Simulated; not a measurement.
# What NaNF6 (built on the sites of a database entry of NaSbF6) distorts into, part 2 of 2

Which phase does NaNF6 (built on the sites of a database entry of NaSbF6) fall into along its unstable mode, and how much energy does it gain?

DFT PBEsol, scalar-relativistic, plane waves, PAW.

So far. Step 4 (The mode frozen in, largest atomic shift 0.32 Å): The run ends at a pressure of -2.18 GPa, with forces up to 0.53 eV/Å. Step 5 (Energy along the mode, all amplitudes (two of the runs …): The lowest of the steps tried is at 0.32 Å, 2.84 meV/atom below the parent; the bottom of the well need not coincide with a step.

The structure was built from a prototype and need not be the compound's stable phase.

### Step 7. The new phase in its own primitive cell

The relaxed structure is symmetrised, reduced to its primitive cell and relaxed tightly, as its phonons need.

Contents of input.yaml:

```yaml
crystal:
  lattice:
    - [3.6798780985, -2.9030253407, 0.0]
    - [3.6798780985, 2.9030253407, 0.0]
    - [-3.3224828437, 0.0, 4.6183513412]
  atoms:
    - { symbol: Na, position: [0.5, 0.5, 0.5] }
    - { symbol: "N", position: [0.0, 0.0, 0.0] }
    - { symbol: F, position: [0.1939900255, 0.1939900255, 0.9703550132] }
    - { symbol: F, position: [0.3149312524, 0.9319115572, 0.2414838285] }
    - { symbol: F, position: [0.8060099745, 0.8060099745, 0.0296449868] }
    - { symbol: F, position: [0.6850687476, 0.0680884428, 0.7585161715] }
    - { symbol: F, position: [0.0680884428, 0.6850687476, 0.7585161715] }
    - { symbol: F, position: [0.9319115572, 0.3149312524, 0.2414838285] }
kpoints:
  mp_grid: { grid: [6, 6, 6] }
hamiltonian:
  xc: pbesol
scf:
  occupations: { method: fixed }
output:
  forces: true
  stress: true
  eigenvalues: true
relax:
  adjacent_minimum: "off"
  f_tol: 0.001
  max_steps: 60
  cell: { stress_tol: 0.01 }
```

Launch:

```sh
$ dft run input.yaml --threads 8 --pin off --max-ram 14336MiB --backend cpu --events-out ev --progress --plain --runs-dir out
```

It took 33 s on 8 threads of Arm Neoverse V2, shared host; peak memory 0.58 GiB; 4.1 min of CPU time.

The steps of the relaxation:

```
step  energy less that of the first step (eV)  largest force component (eV/Å)  pressure (GPa)  volume (Å³)
   1                                   0.0000                          0.0007            0.00        98.67
   2                                   0.0001                          0.0010            0.00        98.69
   3                                   0.0002                          0.0011            0.00        98.71
   4                                   0.0003                          0.0005            0.00        98.73
  5*                                   0.0000                          0.0006            0.01        98.73
   6                                   0.0005                          0.0006            0.00        98.80
  7*                                  -0.0001                          0.0005            0.01        98.80
   8                                   0.0003                          0.0002            0.00        98.86
  9*                                  -0.0001                          0.0002            0.01        98.86
  10                                   0.0002                          0.0004            0.00        98.92
 11*                                   0.0000                          0.0003            0.01        98.92
  12                                   0.0002                          0.0002            0.00        98.96
 13*                                  -0.0001                          0.0003            0.01        98.96
  14                                   0.0002                          0.0005            0.00        99.00
 15*                                  -0.0001                          0.0004            0.00        99.00
  16                                   0.0001                          0.0008            0.00        99.04
 17*                                  -0.0001                          0.0009            0.00        99.04
```

Relaxation steps marked * repeat the geometry before them on a plane-wave basis chosen anew for their cell, so energy and pressure can jump there.

The run keeps the 4 symmetry operations that it works with, so distortions that break them were not tested.

```
     cell as run  before   after  change
           a (Å)   4.687   4.693  +0.1 %
           b (Å)   4.687   4.693  +0.1 %
           c (Å)   5.689   5.720  +0.5 %
           α (°)  117.29  117.54  +0.2 %
           β (°)  117.29  117.54  +0.2 %
           γ (°)   76.54   76.52  -0.0 %
volume (Å³/atom)   12.33   12.38  +0.4 %
```

This step gave:

| Property | Result |
| --- | --- |
| pressure | 0.001083 GPa |
| gap on the k-mesh | 2.019 eV |
| volume per atom | 12.38 Å³ |
| direct gap on mesh | 2.019 eV |

The largest force component left is 0.89 meV/Å and the pressure is 0.001 GPa, within the tolerances set. The cell now holds 12.38 Å³/atom.

### Step 8. Modes of the new phase

A relaxed structure may still be a saddle point, so its zone-centre modes are computed. The response to a homogeneous field gives the Born charges and the dielectric tensor.

Contents of input.yaml:

```yaml
crystal:
  lattice:
    - [3.6852228133, -2.9062513614, -0.0163405449]
    - [3.6852228133, 2.9062513614, -0.0163405449]
    - [-3.347816319, 0.0, 4.6385275186]
  atoms:
    - { symbol: Na, position: [0.5, 0.5, 0.5] }
    - { symbol: "N", position: [0.0, 0.0, 0.0] }
    - { symbol: F, position: [0.1937971945, 0.1937971945, 0.970814999] }
    - { symbol: F, position: [0.3157042246, 0.9330828401, 0.2412105456] }
    - { symbol: F, position: [0.8062028055, 0.8062028055, 0.029185001] }
    - { symbol: F, position: [0.6842957754, 0.0669171599, 0.7587894544] }
    - { symbol: F, position: [0.0669171599, 0.6842957754, 0.7587894544] }
    - { symbol: F, position: [0.9330828401, 0.3157042246, 0.2412105456] }
kpoints:
  mp_grid: { grid: [6, 6, 6] }
hamiltonian:
  xc: pbesol
scf:
  occupations: { method: fixed }
output:
  eigenvalues: true
phonons:
  method: dfpt
  dielectric: true
  rigid_motions: translations
```

It took 1.8 min on 8 threads; peak memory 1.8 GiB.

Numbers from this step:

| Property | Result |
| --- | --- |
| sum-rule residual before enforcement | 6.34e-5 eV/Å² |
| miss of the charge sum rule | 0.005056 e |
| estimated error of the dielectric tensor | 0.004893 |
| estimated error of the Born charges | 0.01317 e |
| point group | 2/m |
| highest optical mode at the zone centre (no LO-TO term) | 699.6 cm⁻¹ |
| lowest optical zone-centre mode | -49.45 cm⁻¹ |
| mean high-frequency dielectric constant | 2.261 |
| largest Born charge (third of the trace) | 3.489 e |
| top of the zone-centre spectrum with the field | 794.6 cm⁻¹ |

Without the LO-TO term. Patterns of degenerate modes are one choice out of their space. Modes at Γ, with each element's share of the kinetic energy (negative means imaginary):

```
mode  frequency (cm⁻¹)  symmetry  Na %  N %  F %
   1             -49.5        Bu    80    3   18
   2               0.0  acoustic    15    9   75
   3               0.0  acoustic    15    9   75
   4               0.0  acoustic    15    9   75
   5              35.7        Au    85    1   14
   6              66.2        Bg     0    0  100
   7              74.5        Ag     0    0  100
   8              83.4        Bg     0    0  100
   9             128.1        Bu    78    1   21
  10             260.7        Au     0   21   79
  11             314.8        Au     0    4   96
  12             320.0        Bu     0    7   93
  13             341.2        Au     0    2   98
  14             344.2        Bu     6   18   76
  15             366.6        Bg     0    0  100
  16             370.7        Ag     0    0  100
  17             396.0        Bu     5   19   76
  18             459.0        Ag     0    0  100
  19             486.8        Bg     0    0  100
  20             493.6        Ag     0    0  100
  21             586.6        Ag     0    0  100
  22             662.2        Au     0   62   38
  23             681.7        Bu     0   68   32
  24             699.6        Bu     1   67   32
```

Displacements in mode 1 (-49.5 cm⁻¹), the largest set to 1:
```
Na1 -0.53  0.00  1.00
N2   0.26  0.00  0.03
F3   0.03  0.00 -0.12
F4   0.10  0.08 -0.25
F5   0.03  0.00 -0.12
F6   0.10  0.08 -0.25
F7   0.10 -0.08 -0.25
F8   0.10 -0.08 -0.25
```

Displacements in mode 23 (681.7 cm⁻¹), the largest set to 1:
```
Na1  0.01  0.00 -0.02
N2   1.00  0.00 -0.74
F3   0.19  0.00  0.21
F4  -0.28  0.13  0.04
F5   0.19  0.00  0.21
F6  -0.28  0.13  0.04
F7  -0.28 -0.13  0.04
F8  -0.28 -0.13  0.04
```

Optical modes at the zone centre, without and with the macroscopic field of the longitudinal modes; each column is sorted by frequency, so a row need not hold one and the same mode. Modes with and without the field, by row:

```
rank among optical modes  no field (cm⁻¹)  q along (1, 0, 0) (cm⁻¹)  q along (0, 1, 0) (cm⁻¹)  q along (0, 0, 1) (cm⁻¹)
                       1            -49.5                     -48.6                     -49.5                      35.7
                       2             35.7                      35.7                      66.2                      66.2
                       3             66.2                      66.2                        74                      74.5
                       4             74.5                      74.5                      74.5                      75.8
                       5             83.4                      83.4                      83.4                      83.4
                       6            128.1                     177.1                     128.1                     193.8
                       7            260.7                     260.7                       303                     260.7
                       8            314.8                     314.8                       320                     314.8
                       9              320                     325.9                     334.1                     323.6
                      10            341.2                     341.2                     344.2                     341.2
                      11            344.2                     346.8                     366.6                     366.6
                      12            366.6                     366.6                     370.7                     370.7
                      13            370.7                     370.7                       396                       393
                      14              396                       459                     435.8                     446.6
                      15              459                     461.8                       459                       459
                      16            486.8                     486.8                     486.8                     486.8
                      17            493.6                     493.6                     493.6                     493.6
                      18            586.6                     586.6                     586.6                     586.6
                      19            662.2                     662.2                     681.7                     662.2
                      20            681.7                     691.9                     699.6                     687.2
                      21            699.6                     794.6                       787                       794
```

Born charge (rows field, columns displacement) (e), principal values of the symmetric part by kind of site:

```
atom  atoms with these values    low  middle   high   mean
 Na1                        1   1.06    1.06   1.37   1.16
  N2                        1   3.12    3.64   3.71   3.49
  F3                        2  -1.23   -0.48  -0.38  -0.70
  F4                        4  -1.54   -0.50  -0.41  -0.81
```

In full for F4:

```
-0.46  0.02 -0.08
 0.02 -1.00  0.54
-0.09  0.55 -0.98
```

High-frequency dielectric tensor:

```
2.11 0.00 0.05
0.00 2.22 0.00
0.05 0.00 2.45
```

Transverse modes; imaginary modes are left out. Lines of the infrared spectrum (strongest = 100):

```
position (cm⁻¹)  label  relative intensity
             36     Au                  12
             66     Bg                 0.0
             74     Ag                 0.0
             83     Bg                 0.0
            128     Bu                  48
            261     Au                  94
            315     Au                  18
            320     Bu                  19
            341     Au                  12
            344     Bu                  63
            367     Bg                 0.0
            371     Ag                 0.0
            396     Bu                  53
            459     Ag                 0.0
            487     Bg                 0.0
            494     Ag                 0.0
            587     Ag                 0.0
            662     Au                  99
            682     Bu                  87
            700     Bu                 100
```

Before it was imposed, the acoustic sum rule was missed by 6.3e-5 eV/Å² and the charge sum rule by 0.0051 e. Small misses are needed for a sound result but don't prove that mesh and cutoff are converged. The lowest optical mode is imaginary, 49.5i cm⁻¹, so the energy falls along it.

### Step 9. Results

| Property | Result |
| --- | --- |
| unstable mode of the parent | q = (0, 0, 0), 70i cm⁻¹ |
| depth at the lowest point sampled | 2.84 meV/atom |
| largest atomic shift at that point | 0.32 Å |
| space group reached (within 0.01 Å) | C2/m |
| energy gained over the parent (first relaxation, on the mesh of the frozen mode) | 46.0 meV/atom |
| volume per atom, phase reached | 12.4 Å³ |
| gap on the k-mesh, phase reached | 2.02 eV |
| lowest optical zone-centre mode, phase reached | -49.5 cm⁻¹ |
| highest optical mode at the zone centre (no LO-TO term), phase reached | 700 cm⁻¹ |

In words: Along this mode the structure falls into C2/m, 46.0 meV/atom below the parent. At the parent's cell the well is 2.842 meV/atom deep on the steps tried, with its lowest point at a shift of 0.32 Å. Relaxing atoms and cell changes the gain by +43.18 meV/atom against the lowest step (energies at zero smearing). Most of the total comes from this relaxation. The new phase still has an imaginary mode at the zone centre of its cell, so it is a saddle point on the way to a lower structure. Of the 4 patterns followed to their end from this parent, this one ends 3.18 meV/atom above the lowest, R-3. Each path keeps the symmetry of its pattern, so a lower phase may lie along a pattern not tried. The program warns that the interpolation holds no quadrupole term, so branches close to Γ can be off in this crystal. The starting cell was built on a prototype and not taken from a measurement, so the phase need not exist.

[Logs are printed without paths, hosts, clocks, repeated set-up lines and the standing remarks that a program may print on its own settings, such as how far it seeks lower states.]

[Hosts, paths, dates, database ids (printed as entryN), source tags and the programs' standing remarks are cut or masked in the printed files.]
